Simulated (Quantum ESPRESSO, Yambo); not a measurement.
# A GW chain in Yambo: WSeS (2H monolayer (Janus)), part 3 of 3

Wanted: ground state, empty states, screening and self-energy for WSeS (2H monolayer (Janus)).

Quantum ESPRESSO 7.5 and Yambo 5.3.0; PBE and many-body steps on it, plane waves. Known limits of the many-body steps: not at the basis limit; no spin-orbit coupling.

So far. Step 3 (Bands along the symmetry lines): The gap is 1.695 eV, as in the run before at this level. Step 4 (Empty states on the mesh, 9×9×1 mesh, 306 bands): On this mesh the gap is 1.695 eV.

## (6) Screening and self-energy, 9×9×1 mesh, 154 bands, screening to 142.9 eV

Now the one-shot GW correction: screening in the RPA, then the self-energy of the levels asked for.

This step: G0W0 on PBE, plane waves, norm-conserving pseudopotentials.

gw2.in reads:

```
HF_and_locXC
gw0
dyson
ppa
em1d
rim_cut
rim_w
RandQpts= 3000000
RandGvec= 100 RL
CUTGeo= "slab z"
RandGvecW= 9 RL
EXXRLvcs= 104 Ry
VXCRLvcs= 416 Ry
Chimod= "HARTREE"
% BndsRnXp
 1 | 154 |
%
NGsBlkXp= 10.5 Ry
% LongDrXp
 1 | 1 | 0 |
%
% GbndRnge
 1 | 154 |
%
DysSolver= "n"
ExtendOut
PPAPntXp= 27.21138 eV
% QPkrange
 12 | 12 | 21 | 24 |
 1 | 1 | 21 | 24 |
%
```

Command:

```bash
> OMP_NUM_THREADS=1 mpirun -n 8 yambo -F gw2.in -J gw2 -C gw2 > gw2.log
```

The log of the run:

```text
 Yambo, version 5.3.0

 [02] CORE Variables Setup
 =========================

  [... cell, symmetries and grids as in the set-up ...]

  [02.05] Energies & Occupations
  ==============================

  [X] === General ===
  [X] Electronic Temperature                        :  0.000000  0.000000 [eV K]
  [X] Bosonic    Temperature                        :  0.000000  0.000000 [eV K]
  [X] Finite Temperature mode                       : no
  [X] El. density                                   :  0.30013E+24 [cm-3]
  [X] Fermi Level                                   :  1.528909 [eV]

  [X] === Gaps and Widths ===
  [X] Conduction Band Min                           :  1.695089 [eV]
  [X] Valence Band Max                              :  0.000000 [eV]
  [X] Filled Bands                                  :  22
  [X] Empty Bands                                   :   23  306
  [X] Direct Gap                                    :  1.695089 [eV]
  [X] Direct Gap localized at k                     :  12
  [X] Indirect Gap                                  :  1.695089 [eV]
  [X] Indirect Gap between kpts                     :  12  12
  [X] Last valence band width                       :  1.114497 [eV]
  [X] 1st conduction band width                     :  1.200695 [eV]

 [03] Transferred momenta grid and indexing
 ==========================================

 IBZ Q-points                                      :  12
 BZ  Q-points                                      :   81

 K/Q-points units:
 rlu = crystal or reduced units; cc = cartesian coordinates; iku = interal k-units

 Q [ 1]         [rlu]:  0.000000  0.000000  0.000000
 Q [ 2]         [rlu]: -0.10950E-17  0.11111       0.0000
 Q [ 3]         [rlu]: -0.21901E-17  0.22222       0.0000
 Q [ 4]         [rlu]: -0.32851E-17  0.33333       0.0000
 Q [ 5]         [rlu]: -0.43802E-17  0.44444       0.0000
 Q [ 6]         [rlu]:  0.111111  0.111111  0.000000
 Q [ 7]         [rlu]:  0.111111  0.222222  0.000000
 Q [ 8]         [rlu]:  0.111111  0.333333  0.000000
 Q [ 9]         [rlu]:  0.111111  0.444444  0.000000
 Q [10]         [rlu]:  0.222222  0.222222  0.000000
 Q [11]         [rlu]:  0.222222  0.333333  0.000000
 Q [12]         [rlu]:  0.333333  0.333333  0.000000

 [04] Coloumb potential Random Integration (RIM)
 ===============================================

 Performing RIM of v_slab

  [04.01] RIM initialization
  ==========================

  * Diagonal components only detected *

  8 x (sBL volume)        :  0.024763 [a.u.]
  sBZ random points       :  3000000
  Points outside the sBZ  :  24001124
  RL volume               :  0.250724 [a.u.]
  Integrated volume       :  0.250712 [a.u.]

  [04.02] RIM integrals
  =====================

  Gamma point sphere radius             :  0.030794 [a.u.]
  Points outside the sphere             :  2398760
  [Int_sBZ(q=0) 1/q^2]*(Vol_sBZ)^(-1/3) =:  7.357150
                                 should be <:  7.795600

  Summary of Coulomb integrals for non-metallic bands |Q|[au] RIM/Bare

  Q [1] 0.100000E-4 0.943757 * Q [2] 0.131147 0.942921
  Q [6] 0.227154 1.006195 * Q [3] 0.262295 1.011780
  Q [7] 0.346983 1.013898 * Q [4] 0.393442 1.012651
  Q [10] 0.454308 1.010565 * Q [8] 0.472858 1.009976
  Q [5] 0.524589 1.008438 * Q [11] 0.571658 1.007234
  Q [9] 0.600993 1.006606 * Q [12] 0.681461 1.005180
  Non-periodic chartesian directions : none
  Optical renormalization            :  30.23562 [au]
  Polarizability dimension           : length

 [05] Coloumb potential CutOffslab
 =================================

 Cut directionsZ
 Slab Cutoff:Z
 Symmetry test passed : yes

 [WARNING] [Xp] User bands 1-154 break level degeneracy

 [06] Dipoles
 ============

  [06.01] Setup: observables and procedures
  =========================================

  [WARNING] [x,Vnl] slows the Dipoles computation. To neglect it rename the ns.kb_pp file

 [07] Dynamic Dielectric Matrix (PPA)
 ====================================

 [SLK-Inversion]  Pools        :  2
 [SLK-Inversion]  BLACS grid   :  2  2

 [WR./gw2//ndb.pp]---------------------------------------------------------------
  Brillouin Zone Q/K grids (IBZ/BZ)                :   12   81   12   81
  RL vectors                                       :  21345 [WF]
  Coulomb cutoff potential                         : slab z
  Electronic Temperature                           :  0.000000 [K]
  Bosonic    Temperature                           :  0.000000 [K]
  PPA    diel. fun.  energies                      : Perdew, Burke & Ernzerhof(X)+Perdew, Burke & Ernzerhof(C)
  wavefunctions                                    : Perdew, Burke & Ernzerhof(X)+Perdew, Burke & Ernzerhof(C)
  Global Gauge                                     : length
  X matrix size                                    :   553
  X band range                                     :    1  154
  X e/h energy range                               : -1.000000 -1.000000 [eV]
  X Time ordering                                  : R
  X Hxc Kernel                                     : HARTREE
  X Drude frequency                                :  0.000000  0.000000
  X poles                                          :  100.0000 [o/o]
  RL vectors in the sum                            :  21345
  [r,Vnl] included                                 : yes
  Field direction                                  :  0.707107E-5  0.707107E-5   0.00000
  BZ energy Double Grid                            : no
  BZ energy DbGd points                            : 0
  BZ Q point size factor                           : -1.000000
  X Optical Averaged directions                    : none

 [08] Local Exchange-Correlation + Non-Local Fock
 ================================================

 [VXC] Plane waves :  141497
 [EXS] Plane waves :  17607

 QP @ state[ 1 ] K range:  1  1
 QP @ state[ 1 ] b range:  21  24
 QP @ state[ 2 ] K range:  12  12
 QP @ state[ 2 ] b range:  21  24

 [xc] Functional : Perdew, Burke & Ernzerhof(X)+Perdew, Burke & Ernzerhof(C)
 [xc] LIBXC used to calculate xc functional
  PP Number of Atomic Species                      :  3
  NLCC RL compoments                               :  141497
  PP Number of Atomic Species                      :  3
  NLCC RL compoments                               :  141497

 [xc] E_xc :  -35.18214 [Ha]
      E_xc :  -70.36429 [Ry]

  Local XC kind (lXC) : Perdew, Burke & Ernzerhof(X)+Perdew, Burke & Ernzerhof(C)
  Non-Local XC kind (nlXC) : Hartree-Fock

  Corrections @ K [1] :  [eV]
 <21|nlXC|21> = -17.36205  0.30613E-17 <21|lXC|21> = -15.92000  0.18882E-15
 <22|nlXC|22> = -15.26994 -0.87168E-17 <22|lXC|22> = -14.41460  0.18882E-15
 <23|nlXC|23> = -10.68937 -0.19170E-18 <23|lXC|23> = -15.24492  0.56645E-15
 <24|nlXC|24> = -10.68937  0.30660E-17 <24|lXC|24> = -15.24492  0.18882E-15

  Corrections @ K [12] :  [eV]
 <21|nlXC|21> = -17.53484  0.21077E-16 <21|lXC|21> = -14.55875  0.000000
 <22|nlXC|22> = -15.54780  0.65068E-17 <22|lXC|22> = -15.22336 -0.47204E-16
 <23|nlXC|23> = -12.04278  0.38782E-17 <23|lXC|23> = -16.25875  0.000000
 <24|nlXC|24> = -9.573519 -0.97433E-18 <24|lXC|24> = -14.44130  0.000000

  [08.01] Hartree-Fock occupations report
  =======================================

  [Hartree-Fock] === General ===
  [Hartree-Fock] Electronic Temperature             :  0.000000  0.000000 [eV K]
  [Hartree-Fock] Bosonic    Temperature             :  0.000000  0.000000 [eV K]
  [Hartree-Fock] Finite Temperature mode            : no
  [Hartree-Fock] El. density                        :  0.30013E+24 [cm-3]
  [Hartree-Fock] Fermi Level                        :  1.528909 [eV]

  [Hartree-Fock] === Gaps and Widths ===
  [Hartree-Fock] Conduction Band Min                :  1.890833 [eV]
  [Hartree-Fock] Valence Band Max                   : -0.160653 [eV]
  [Hartree-Fock] Filled Bands                       :  22
  [Hartree-Fock] Empty Bands                        :   23  306
  [Hartree-Fock] Direct Gap                         :  2.467811 [eV]
  [Hartree-Fock] Direct Gap localized at k          :  11
  [Hartree-Fock] Indirect Gap                       :  2.051486 [eV]
  [Hartree-Fock] Indirect Gap between kpts          :   2   7
  [Hartree-Fock] Last valence band width            :  0.953845 [eV]
  [Hartree-Fock] 1st conduction band width          :  5.560499 [eV]

 [09] Dyson equation: Newton solver
 ==================================

  [09.01] RIM-W interpolation
  ===========================

  [WARNING] RIM-W works only for 2D semiconductors with slab cutoff
  Found compatible q grid: 2D
  q_min[ 1 ]:  0.11111      0.50501E-11   0.0000     [rlu]
   0.111111  0.055556  0.000000 [iku]
  q_min[ 2 ]:  0.10950E-17  0.11111       0.0000     [rlu]
   0.39444E-11  0.11111       0.0000     [iku]
  G-vectors :   9
  G-vectors loaded:   61
  Number of interpolated frequencies:  2

  Evaluating coefficients q = 0
  Evaluating coefficients q = 0

  [09.02] RIM-W integrals
  =======================

  8 x (sBL volume)        :  0.024763 [a.u.]
  sBZ random points       :  3000000
  Points outside the sBZ  :  24001124
  RL volume               :  0.250724 [a.u.]
  Integrated volume       :  0.250712 [a.u.]

  [09.03] RIM integrals
  =====================

  Comparison between head Wc = W - v averages: < Wc > [au] RIM-W/RIM

   < -Wc [Q = 1] > 0.282283E-1 0.420033E-4 * < -Wc [Q = 2] > 0.005309 0.005195
   < -Wc [Q = 3] > 0.001116 0.001099 * < -Wc [Q = 4] > 0.405536E-3 0.402050E-3
   < -Wc [Q = 5] > 0.191296E-3 0.190232E-3 * < -Wc [Q = 6] > 0.001576 0.001548
   < -Wc [Q = 7] > 0.558515E-3 0.553024E-3 * < -Wc [Q = 8] > 0.252108E-3 0.250608E-3
   < -Wc [Q = 9] > 0.132862E-3 0.132307E-3 * < -Wc [Q = 10] > 0.280351E-3 0.278659E-3
   < -Wc [Q = 11] > 0.152692E-3 0.152077E-3 * < -Wc [Q = 12] > 0.944299E-4 0.941478E-4

  Comparison between head Wc = W - v averages: < Wc > [au] RIM-W/RIM

   < -Wc [G = 1,G`=0] > 0.282283E-1 0.420033E-4 * < -Wc [G = 2,G`=0] >-0.001316 0.000000
   < -Wc [G = 3,G`=0] >-0.001316 0.000000 * < -Wc [G = 4,G`=0] >-0.107584E-4  0.00000
   < -Wc [G = 5,G`=0] >-0.107580E-4  0.00000 * < -Wc [G = 6,G`=0] > 0.102374E-3  0.00000
   < -Wc [G = 7,G`=0] > 0.102374E-3  0.00000 * < -Wc [G = 8,G`=0] >-0.117332E-4  0.00000
   < -Wc [G = 9,G`=0] >-0.117334E-4  0.00000

 [10] G0W0 (W PPA)
 =================

 [  GW  ] Bands range     :    1  154
 [GW/PPA] G damping       :  0.100000 [eV]

 QP @ state[ 1 ] K range:  1  1
 QP @ state[ 1 ] b range:  21  24
 QP @ state[ 2 ] K range:  12  12
 QP @ state[ 2 ] b range:  21  24

  Sc/G bands                                       :    1  154
  Sc/G damping                                     :  0.100000 ev
  Sc bands terminator                              : no
  Sx RL components                                 :  17607

  QP @ state[ 1 ] K range                          :  1  1
  QP @ state[ 1 ] b range                          :  21  24
  QP @ state[ 2 ] K range                          :  12  12
  QP @ state[ 2 ] b range                          :  21  24
  GF energies kind                                 : Perdew, Burke & Ernzerhof(X)+Perdew, Burke & Ernzerhof(C)
  GF WF`s kind                                     : Perdew, Burke & Ernzerhof(X)+Perdew, Burke & Ernzerhof(C)
  Xs energies kind                                 : Perdew, Burke & Ernzerhof(X)+Perdew, Burke & Ernzerhof(C)
  Xs WF`s kind                                     : Perdew, Burke & Ernzerhof(X)+Perdew, Burke & Ernzerhof(C)

 [14] Game Over & Game summary
```

Numbers from this step:

- G0W0 gap on the points computed: 2.662 eV
- starting gap on the mesh: 1.695 eV
- k of the valence top: 0.3333, 0.3333, 0
- k of the conduction bottom: 0.3333, 0.3333, 0
- least direct G0W0 gap on the computed points: 2.662 eV
- Z at the valence top: 0.7630
- Z at the conduction bottom: 0.7601

The gap on the mesh goes from 1.70 eV to 2.66 eV, a correction of +0.97 eV.

Limits: finite bands, cutoff and mesh; no spin-orbit coupling. v1 is the top filled band, c1 the lowest empty one. Levels before and after the correction, in eV, zero at the valence-band top of each column:

```csv
,conduction bottom,valence top
Kohn-Sham,1.70,0.00
G0W0,2.66,0.00
```

```csv
,level,energy (eV)
Kohn-Sham,(0.333 0.333 0) v2,-2.315
Kohn-Sham,(0.333 0.333 0) v1,0.000
Kohn-Sham,(0.333 0.333 0) c1,1.695
Kohn-Sham,(0.333 0.333 0) c2,3.098
G0W0,(0.333 0.333 0) v2,-2.802
G0W0,(0.333 0.333 0) v1,0.000
G0W0,(0.333 0.333 0) c1,2.662
G0W0,(0.333 0.333 0) c2,4.006
```

## (7) Where the time went

Times are wall times on the hardware named with each run, good to a factor of about two.

```csv
step,time,memory (GiB)
ground state,24 s,1.4
bands along the symmetry lines,8.9 s,1.1
empty states on the mesh,1.9 min,2.3
```

## (8) What came out

| Quantity | Value |
| --- | --- |
| PBE gap | 1.70 eV, direct |
| G0W0 gap on the mesh | 2.66 eV |
| GW settings | 9×9×1 mesh, 154 bands, screening to 142.9 eV, Godby-Needs plasmon pole |
| known limits | not at the basis limit; no spin-orbit coupling |

What this shows: G0W0 moves the gap on the mesh from 1.70 eV to 2.66 eV (+0.97 eV), with Z of 0.76 and 0.76 at the edges. Only 2 of the mesh's irreducible points were corrected, so a valley elsewhere could overtake. The dearest step here is «screening and self-energy». Against experiment, by G0W0@PBE: the direct gap of 2.66 eV lies +0.82 eV from the measured 1.84 eV (exciton, 300 K, 2024). An exciton line or allowed optical edge lies below the quasiparticle gap by the binding energy; a forbidden edge can push the onset above it. The computed sheet is free-standing; a substrate or cover screens it further and lowers both gap and binding, while the exciton line moves little. The calculation has static nuclei and no excitons; a measured gap holds zero-point and thermal motion, which mostly lowers it. A miss this large is more than these effects usually give: the weak screening of a free sheet binds excitons tightly, and optical edges lie far under the quasiparticle gap. With atoms this heavy the missing spin-orbit coupling can matter too. Bands and cutoff are finite, so the gap is not at the basis limit. The miss can reach some tenths of an eV and take either sign; the mesh is an error of its own. In the G0W0 run levels were corrected at 2 k points alone, so a gap called «on the mesh» is the least over those, and an edge elsewhere would be missed.

[Paths, hosts, dates, memory and timing lines, banners, echoed tables and standing remarks are left out of the program output.]

[Logs are printed without paths, hosts, clocks, repeated set-up lines and the standing remarks that a program may print on its own settings, such as how far it seeks lower states.]

[Runs of the session that timed out or met a known fault of the program may be left out.]

[Hosts, paths, dates, database ids (printed as entryN), source tags and the programs' standing remarks are cut or masked in the printed files.]
